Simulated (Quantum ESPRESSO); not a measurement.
# Carriers in Sr2SeS (invented, CuAu-ordered zincblende type)

How do electrons and holes move in Sr2SeS (invented, CuAu-ordered zincblende type)? Find the band edges, their curvature and the transport coefficients against doping.

Method: DFT LDA, scalar-relativistic, plane waves, GBRV ultrasoft pseudopotentials, in Quantum ESPRESSO 7.5.

## Step 1: Starting point

It takes space group P-4m2 (No. 115, tetragonal). The conventional cell has a = 4.940 Å, b = 4.940 Å, c = 6.986 Å, α = 90.00°, β = 90.00°, γ = 90.00°. S has 4 Sr at 3.02 Å nearest. Nearest to Se lie 4 Sr at 3.02 Å. Nearest to Sr lie 2 S at 3.02 Å and 2 Se at 3.02 Å. Farther neighbours and most contacts between anions are not listed.

## Step 2: A first look on a coarse mesh

A cheap first run: it tells metal from semiconductor and sets the mesh and the occupations of what follows.

The input, probe.in:

```
 &control
    calculation='scf',
    prefix='x',
    outdir='./tmp',
    pseudo_dir='./pseudo',
    tprnfor=.true.,
    tstress=.true.,
    verbosity='high',
 /
 &system
    ibrav=0,
    nat=4,
    ntyp=3,
    ecutwfc=40.0,
    ecutrho=240.0,
    occupations='smearing',
    smearing='gaussian',
    degauss=0.01,
 /
 &electrons
    conv_thr=1.0d-07,
    mixing_beta=0.7,
    electron_maxstep=100,
 /
ATOMIC_SPECIES
 S      32.0600  S.upf
 Se     78.9710  Se.upf
 Sr     87.6200  Sr.upf
CELL_PARAMETERS angstrom
     4.939800000    0.000000000    0.000000000
     0.000000000    4.939800000    0.000000000
     0.000000000    0.000000000    6.985940000
ATOMIC_POSITIONS crystal
 S      0.000000000   0.000000000   0.000000000
 Se     0.500000000   0.500000000   0.500000000
 Sr     0.000000000   0.500000000   0.250000000
 Sr     0.500000000   0.000000000   0.750000000
K_POINTS automatic
 4 4 4 0 0 0
```

Launch:

```
$ OMP_NUM_THREADS=1 mpirun -n 4 pw.x -nk 4 -in probe.in > probe.out
```

The log of the run:

```text
Program PWSCF v.7.5

     This program is part of the open-source Quantum ESPRESSO suite
     for quantum simulation of materials; please cite
         "P. Giannozzi et al., J. Phys.:Condens. Matter 21 395502 (2009);
         "P. Giannozzi et al., J. Phys.:Condens. Matter 29 465901 (2017);
         "P. Giannozzi et al., J. Chem. Phys. 152 154105 (2020);
     in publications or presentations arising from this work. More details at

     Message from routine setup:
     using ibrav=0 with symmetry is DISCOURAGED, use correct ibrav instead

     G-vector sticks info
     --------------------
     sticks:   dense  smooth     PW     G-vecs:    dense   smooth      PW
     Sum        1653    1109    325                72125    39337    6257

     Using Slab Decomposition

     bravais-lattice index     =            0
     lattice parameter (alat)  =       9.3349  a.u.
     unit-cell volume          =    1150.3770 (a.u.)^3
     number of atoms/cell      =            4
     number of atomic types    =            3
     number of electrons       =        32.00
     number of Kohn-Sham states=           20
     kinetic-energy cutoff     =      40.0000  Ry
     charge density cutoff     =     240.0000  Ry
     scf convergence threshold =      1.0E-07
     mixing beta               =       0.7000
     number of iterations used =            8  plain     mixing
     Exchange-correlation= SLA  PZ   NOGX NOGC
                           (   1   1   0   0   0   0   0)

     celldm(1)=   9.334869  celldm(2)=   0.000000  celldm(3)=   0.000000
     celldm(4)=   0.000000  celldm(5)=   0.000000  celldm(6)=   0.000000

     crystal axes: (cart. coord. in units of alat)
               a(1) = (   1.000000   0.000000   0.000000 )
               a(2) = (   0.000000   1.000000   0.000000 )
               a(3) = (   0.000000   0.000000   1.414215 )

     reciprocal axes: (cart. coord. in units 2 pi/alat)
               b(1) = (  1.000000  0.000000  0.000000 )
               b(2) = (  0.000000  1.000000  0.000000 )
               b(3) = (  0.000000  0.000000  0.707106 )

     PseudoPot. # 1 for S  read from file:
     ./pseudo/S.upf
     Pseudo is Ultrasoft + core correction, Zval =  6.0
     Using radial grid of  907 points,  6 beta functions with:
                l(1) =   0
                l(2) =   0
                l(3) =   1
                l(4) =   1
                l(5) =   2
                l(6) =   2
     Q(r) pseudized with  8 coefficients,  rinner =    1.300   1.300   1.300
                                                       1.300   1.300

     PseudoPot. # 2 for Se read from file:
     ./pseudo/Se.upf
     Pseudo is Ultrasoft + core correction, Zval =  6.0
     Using radial grid of  877 points,  6 beta functions with:
                l(1) =   0
                l(2) =   0
                l(3) =   1
                l(4) =   1
                l(5) =   2
                l(6) =   2
     Q(r) pseudized with  8 coefficients,  rinner =    1.300   1.300   1.300
                                                       1.300   1.300

     PseudoPot. # 3 for Sr read from file:
     ./pseudo/Sr.upf
     Pseudo is Ultrasoft + core correction, Zval = 10.0
     Using radial grid of  883 points,  6 beta functions with:
                l(1) =   0
                l(2) =   0
                l(3) =   1
                l(4) =   1
                l(5) =   2
                l(6) =   2
     Q(r) pseudized with  6 coefficients,  rinner =    1.400   1.400   1.400
                                                       1.400   1.400

     atomic species   valence    mass     pseudopotential
     S                 6.00    32.06000     S ( 1.00)
     Se                6.00    78.97100     Se( 1.00)
     Sr               10.00    87.62000     Sr( 1.00)

      8 Sym. Ops. (no inversion) found

                                    s                        frac. trans.

      isym =  1     identity

 cryst.   s( 1) = (     1          0          0      )
                  (     0          1          0      )
                  (     0          0          1      )

 cart.    s( 1) = (  1.0000000  0.0000000  0.0000000 )
                  (  0.0000000  1.0000000  0.0000000 )
                  (  0.0000000  0.0000000  1.0000000 )

      isym =  2     180 deg rotation - cart. axis [0,0,1]

 cryst.   s( 2) = (    -1          0          0      )
                  (     0         -1          0      )
                  (     0          0          1      )

 cart.    s( 2) = ( -1.0000000  0.0000000  0.0000000 )
                  (  0.0000000 -1.0000000  0.0000000 )
                  (  0.0000000  0.0000000  1.0000000 )

      isym =  3     180 deg rotation - cart. axis [1,1,0]

 cryst.   s( 3) = (     0          1          0      )
                  (     1          0          0      )
                  (     0          0         -1      )

 cart.    s( 3) = (  0.0000000  1.0000000  0.0000000 )
                  (  1.0000000  0.0000000  0.0000000 )
                  (  0.0000000  0.0000000 -1.0000000 )

      isym =  4     180 deg rotation - cart. axis [1,-1,0]

 cryst.   s( 4) = (     0         -1          0      )
                  (    -1          0          0      )
                  (     0          0         -1      )

 cart.    s( 4) = (  0.0000000 -1.0000000  0.0000000 )
                  ( -1.0000000  0.0000000  0.0000000 )
                  (  0.0000000  0.0000000 -1.0000000 )

      isym =  5     inv. 180 deg rotation - cart. axis [0,1,0]

 cryst.   s( 5) = (     1          0          0      )
[...]
cart.    s( 5) = (  1.0000000  0.0000000  0.0000000 )
[...]
isym =  6     inv. 180 deg rotation - cart. axis [1,0,0]

 cryst.   s( 6) = (    -1          0          0      )
[...]
cart.    s( 6) = ( -1.0000000  0.0000000  0.0000000 )
[...]
isym =  7     inv.  90 deg rotation - cart. axis [0,0,-1]

 cryst.   s( 7) = (     0          1          0      )
                  (    -1          0          0      )
                  (     0          0         -1      )

 cart.    s( 7) = (  0.0000000 -1.0000000  0.0000000 )
                  (  1.0000000  0.0000000  0.0000000 )
                  (  0.0000000  0.0000000 -1.0000000 )

      isym =  8     inv.  90 deg rotation - cart. axis [0,0,1]

 cryst.   s( 8) = (     0         -1          0      )
                  (     1          0          0      )
                  (     0          0         -1      )

 cart.    s( 8) = (  0.0000000  1.0000000  0.0000000 )
                  ( -1.0000000  0.0000000  0.0000000 )
[...]
6.1957   6.2810   6.9244   6.9475

     occupation numbers
[...]
0.0000   0.0000   0.0000   0.0000

          k = 0.0000-0.5000-0.3536 (  4904 PWs)   bands (ev):

[...]
occupation numbers
[...]
k = 0.2500 0.2500 0.0000 (  4945 PWs)   bands (ev):

[...]
occupation numbers
[...]
k = 0.2500 0.2500 0.1768 (  4922 PWs)   bands (ev):

[...]
occupation numbers
[...]
k = 0.2500 0.2500-0.3536 (  4922 PWs)   bands (ev):

[...]
occupation numbers
[...]
k = 0.2500-0.5000 0.0000 (  4870 PWs)   bands (ev):

[...]
occupation numbers
[...]
k = 0.2500-0.5000 0.1768 (  4908 PWs)   bands (ev):

[...]
occupation numbers
[...]
k = 0.2500-0.5000-0.3536 (  4896 PWs)   bands (ev):

[...]
5.7861   5.8620   6.6702   6.7483

     occupation numbers
[...]
0.0000   0.0000   0.0000   0.0000

          k =-0.5000-0.5000 0.0000 (  4900 PWs)   bands (ev):

[...]
5.1377   5.2263   6.5464   6.5464

     occupation numbers
[...]
0.0000   0.0000   0.0000   0.0000

          k =-0.5000-0.5000 0.1768 (  4920 PWs)   bands (ev):

   -31.8256 -31.8256 -13.9806 -13.9200 -13.8975 -13.8736 -13.8736 -13.8606
    -8.2419  -7.5972   0.8546   0.8546   1.6108   1.6108   1.7461   1.7982
     5.1923   5.2941   6.5478   6.5479

     occupation numbers
     1.0000   1.0000   1.0000   1.0000   1.0000   1.0000   1.0000   1.0000
     1.0000   1.0000   1.0000   1.0000   1.0000   1.0000   1.0000   1.0000
     0.0000   0.0000   0.0000   0.0000

          k =-0.5000-0.5000-0.3536 (  4936 PWs)   bands (ev):

   -31.8257 -31.8257 -13.9744 -13.9132 -13.9039 -13.8738 -13.8738 -13.8675
    -8.2420  -7.5973   1.1223   1.1223   1.3008   1.3008   1.7366   1.7903
     5.2485   5.3646   6.5502   6.5502

     occupation numbers
     1.0000   1.0000   1.0000   1.0000   1.0000   1.0000   1.0000   1.0000
     1.0000   1.0000   1.0000   1.0000   1.0000   1.0000   1.0000   1.0000
     0.0000   0.0000   0.0000   0.0000

     the Fermi energy is     3.3796 ev

!    total energy              =    -208.20208816 Ry
     estimated scf accuracy    <       0.00000008 Ry
     smearing contrib. (-TS)   =      -0.00000000 Ry
     internal energy E=F+TS    =    -208.20208816 Ry

     The total energy is F=E-TS. E is the sum of the following terms:
     one-electron contribution =     -64.35242493 Ry
     hartree contribution      =      39.22886608 Ry
     xc contribution           =     -74.03434933 Ry
     ewald contribution        =    -109.04417998 Ry

     convergence has been achieved in   9 iterations

     negative rho (up, down):  1.288E-01 0.000E+00

     Forces acting on atoms (cartesian axes, Ry/au):

     atom    1 type  1   force =     0.00000000    0.00000000    0.00000000
     atom    2 type  2   force =     0.00000000    0.00000000    0.00000000
     atom    3 type  3   force =     0.00000000    0.00000000   -0.01728945
     atom    4 type  3   force =     0.00000000    0.00000000    0.01728945
     The non-local contrib.  to forces
     atom    1 type  1   force =     0.00000000    0.00000000    0.00000000
     atom    2 type  2   force =     0.00000000    0.00000000    0.00000000
     atom    3 type  3   force =     0.00000000    0.00000000   -0.00994194
     atom    4 type  3   force =     0.00000000    0.00000000    0.00994194
     The ionic contribution  to forces
     atom    1 type  1   force =    -0.00000000   -0.00000000    0.00000000
     atom    2 type  2   force =     0.00000000    0.00000000   -0.00000000
     atom    3 type  3   force =    -0.00000000   -0.00000000   -0.00000000
     atom    4 type  3   force =    -0.00000000    0.00000000    0.00000000
     The local contribution  to forces
     atom    1 type  1   force =    -0.00000000   -0.00000000   -0.00000000
     atom    2 type  2   force =     0.00000000    0.00000000    0.00000000
     atom    3 type  3   force =    -0.00000000    0.00000000   -0.00822875
     atom    4 type  3   force =     0.00000000    0.00000000    0.00822875
     The core correction contribution to forces
[...]
The Hubbard contrib.    to forces
     atom    1 type  1   force =     0.00000000    0.00000000    0.00000000
     atom    2 type  2   force =     0.00000000    0.00000000    0.00000000
     atom    3 type  3   force =     0.00000000    0.00000000    0.00000000
     atom    4 type  3   force =     0.00000000    0.00000000    0.00000000
     The SCF correction term to forces
     atom    1 type  1   force =     0.00000000   -0.00000000    0.00000000
     atom    2 type  2   force =     0.00000000    0.00000000   -0.00000000
     atom    3 type  3   force =     0.00000000   -0.00000000    0.00018797
     atom    4 type  3   force =    -0.00000000   -0.00000000   -0.00018797

     Total force =     0.024451     Total SCF correction =     0.000266

     Computing stress (Cartesian axis) and pressure

     negative rho (up, down):  1.288E-01 0.000E+00
          total   stress  (Ry/bohr**3)                   (kbar)     P=      -38.39
  -0.00026085   0.00000000   0.00000000          -38.37        0.00        0.00
   0.00000000  -0.00026085   0.00000000            0.00      -38.37        0.00
   0.00000000   0.00000000  -0.00026115            0.00        0.00      -38.42

     kinetic stress (kbar)   4691.81      0.00      0.00
                                0.00   4691.81      0.00
                                0.00      0.00   4691.70

     local   stress (kbar)  -4600.34     -0.00     -0.00
                               -0.00  -4600.34     -0.00
                               -0.00     -0.00  -4600.26

     nonloc. stress (kbar)   4383.23      0.00      0.00
                                0.00   4383.23      0.00
                                0.00      0.00   4383.24

     hartree stress (kbar)   1672.15      0.00      0.00
                                0.00   1672.15      0.00
                                0.00      0.00   1672.12

     exc-cor stress (kbar)   4758.64      0.00      0.00
                                0.00   4758.64      0.00
                                0.00      0.00   4758.64

     corecor stress (kbar)  -6295.83      0.00     -0.00
                                0.00  -6295.83      0.00
                               -0.00      0.00  -6295.84

     ewald   stress (kbar)  -4648.03     -0.00      0.00
                               -0.00  -4648.03      0.00
                                0.00      0.00  -4648.02

     hubbard stress (kbar)      0.00      0.00      0.00
                                0.00      0.00      0.00
                                0.00      0.00      0.00

     DFT-D   stress (kbar)      0.00      0.00      0.00
[...]
XDM     stress (kbar)      0.00      0.00      0.00
[...]
dft-nl  stress (kbar)      0.00      0.00      0.00
                                0.00      0.00      0.00
                                0.00      0.00      0.00

     TS-vdW  stress (kbar)      0.00      0.00      0.00
                                0.00      0.00      0.00
                                0.00      0.00      0.00

     MDB     stress (kbar)      0.00      0.00      0.00
                                0.00      0.00      0.00
                                0.00      0.00      0.00

     3D-RISM stress (kbar)      0.00      0.00      0.00
                                0.00      0.00      0.00
                                0.00      0.00      0.00

     Writing all to output data dir ./tmp/x.save/ :
     XML data file, charge density, pseudopotentials, collected wavefunctions

   JOB DONE.
```

The job ended after 15 s (4 MPI ranks of Arm Neoverse V1, shared host; peak memory 0.15 GiB).

A gap read on the k-mesh alone can miss the band edges.

Numbers from this step:

| Item | Value |
| --- | --- |
| free energy | -2832.7337 eV |
| energy per atom | -708.1834 eV |
| volume per atom | 42.62 Å³ |
| pressure | -3.839 GPa |
| gap on the ground-state mesh | 2.379 eV |

Force by atom:

```csv
atom,x (eV/Å),y (eV/Å),z (eV/Å),size
S1,0.000,0.000,0.000,0.000
Se2,0.000,0.000,0.000,0.000
Sr3,0.000,0.000,-0.445,0.445
Sr4,0.000,0.000,0.445,0.445
```

The cell starts stretched (-3.8 GPa), and the mesh shows a gap of 2.38 eV.

(Continued in part 2 of 6.)

[Launcher and loader lines and one remark on files are left out of these logs.]

[Logs are printed without paths, hosts, clocks, repeated set-up lines and the standing remarks that a program may print on its own settings, such as how far it seeks lower states.]

[Hosts, paths, dates, database ids (printed as entryN), source tags and the programs' standing remarks are cut or masked in the printed files.]
